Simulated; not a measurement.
# 2H-MoS2 bilayer, 2H (AA'): gap against applied field, fitted and tested on a withheld row

System: 2H-MoS2 bilayer, 2H (AA'), 4 S and 2 Mo in the cell. Cell as run: a = 3.152, b = 3.152, c = 27.195 Å, angles 90.0, 90.0, 120.0°, 6 atoms. From the study “2H-MoS2 bilayer (2H stacking) in a perpendicular field”.

Method: plane-wave DFT, PBE-D3(BJ), built-in PAW (set soft_1); response to a field along the normal, atoms held; PAW set soft_1. The program's warnings: xc potential rough in thin density. Semilocal functionals give gaps that are too small, and excitons are not included. The field series itself is without spin-orbit coupling.

The smaller of the gaps on the path and on the k-mesh, counted as 0 under 0.03 eV.

The table, with one value held back:

| applied field (V/Å) | gap (eV) |
| --- | --- |
| -0.25 | 1.1655 |
| -0.03 | 1.2114 |
| 0 | 1.2120 |
| 0.03 | 1.2114 |
| 0.15 | ? |
| 0.25 | 1.1655 |

Choose a law, fit it, and give the withheld gap (applied field = 0.15 V/Å).

**Law.** A field shifts band edges to first order where they sit on different layers and to second order through mixing, so the gap is fitted as a parabola in the field. In symbols, E_g = c0 + c1 F + c2 F², with gap in eV.

**Fit.** Least squares on 5 rows gives c0 = 1.21205, c1 = 0 and c2 = -0.74474.

```csv
applied field (V/Å),computed,fit,computed − fit
-0.25,1.1655,1.16550,0.00000
-0.03,1.2114,1.21138,0.00002
0,1.2120,1.21205,-0.00005
0.03,1.2114,1.21138,0.00002
0.25,1.1655,1.16550,0.00000
```

The linear term is 0 eV per V/Å and the quadratic one -0.745 eV per (V/Å)².

**Prediction.** At applied field = 0.15 V/Å the law predicts 1.19529 eV. The computed value is 1.1989 eV, 0.00361 above the prediction (0.3 % of it). The row lies between fitted rows, so this is an interpolation. The miss is 140 times the rms residual of the fit, 0.00003.

So the prediction fails: the law follows the fitted rows but not this one.

Wall times in the study that this comes from, which may hold more runs than are used here (PBE-D3(BJ), MoS2, 6 atoms, k-mesh 18×18×1, cutoff 420 eV), all on 4 threads of Arm Neoverse V1, shared host:

| run | runs | wall time |
| --- | --- | --- |
| SCF, bands and DOS | 2 | 25 to 26 s each |
| SCF and bands | 4 | 15 to 16 s each |

[Logs are printed without paths, hosts, clocks, repeated set-up lines and the standing remarks that a program may print on its own settings, such as how far it seeks lower states.]

[Hosts, paths, dates, database ids (printed as entryN), source tags and the programs' standing remarks are cut or masked in the printed files.]

[Maps of the electrostatic potential energy from the program leave out the sawtooth potential of an applied field or a dipole correction, so their vacuum need not be flat; planar profiles and work functions include it.]
